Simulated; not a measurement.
# ZrNb7N8 (random rock-salt alloy of NbN and ZrN): pressure against volume, fitted and tested on a withheld row

System: ZrNb7N8 (random rock-salt alloy of NbN and ZrN), 28 Nb, 32 N and 4 Zr in the cell. Rock-salt NbN, 2 x 2 x 2 conventional cells, 4 of 32 Nb sites given to Zr at random (x = 0.125), lattice by Vegard's rule (a = 4.413 A); displaced by a Gaussian of 0.02 A. From the study “Scanning the volume in random rock-salt alloy of NbN and ZrN”.

Method: Kohn-Sham DFT, PBE, PAW set soft_1, plane waves. With the ions carried along unrelaxed the modulus tends to lie above the relaxed one.

The atoms were relaxed once at the start and then carried along with the cell. A modulus read from these rows is that of clamped ions, which lies above the relaxed one where the sites aren't fixed by symmetry.

Results; the value marked ? is withheld:

| volume (Å³/atom) | pressure (GPa) |
| --- | --- |
| 9.7785 | 44.48 |
| 10.101 | 29.82 |
| 10.423 | 17.33 |
| 10.746 | ? |
| 11.068 | -2.43 |
| 11.39 | -10.20 |
| 11.713 | -16.83 |

**Question.** Fit the rows given and predict the pressure at volume = 10.746 Å³/atom.

**Law.** The bulk modulus is B = −dP/d ln V, and it changes with volume, so the pressure is fitted as a parabola in u = ln(V/10.746). In symbols, P = c0 + c1 u + c2 u², with pressure in GPa.

**Fit.** Least squares on 6 rows gives c0 = 6.6235, c1 = -332.482 and c2 = 715.999.

```
volume (Å³/atom)          u  computed      fit  computed − fit
          9.7785  -0.094347     44.48   44.366           0.114
          10.101  -0.061899     29.82   29.947          -0.127
          10.423  -0.030519     17.33   17.437          -0.107
          11.068   0.029524     -2.43   -2.569           0.139
           11.39   0.058202    -10.20  -10.302           0.102
          11.713   0.086166    -16.83  -16.709          -0.121
```

At V = 10.746, where u = 0, the slope gives B = −dP/d ln V = 332 GPa. The fit crosses zero pressure at u = 0.0209, V = 10.97 Å³/atom.

Shape and fractional positions are held, so this modulus can lie above that of a cell free to relax.

**Prediction.** At volume = 10.746 Å³/atom, u = 0, so the law predicts 6.623 GPa. The computed value is 6.67 GPa, 0.046 above the prediction. The row lies between fitted rows, so this is an interpolation. The miss is smaller than the rms residual of the fit, 0.119.

Measured cost of this study's runs, whether or not they are used above (single point, PBE, ZrNb7N8, 64 atoms, k-mesh 2×2×2, cutoff 450 eV): 7 runs, 23 to 44 s each, on 4 threads of Intel Xeon 6975P-C (Granite Rapids), shared host.

[Logs are printed without paths, hosts, clocks, repeated set-up lines and the standing remarks that a program may print on its own settings, such as how far it seeks lower states.]

[Hosts, paths, dates, database ids (printed as entryN), source tags and the programs' standing remarks are cut or masked in the printed files.]

[Scripts of this kind were picked in part by their result: those with far moves, changed bonds, near-zero gaps or large misses at database cells are mostly left out.]
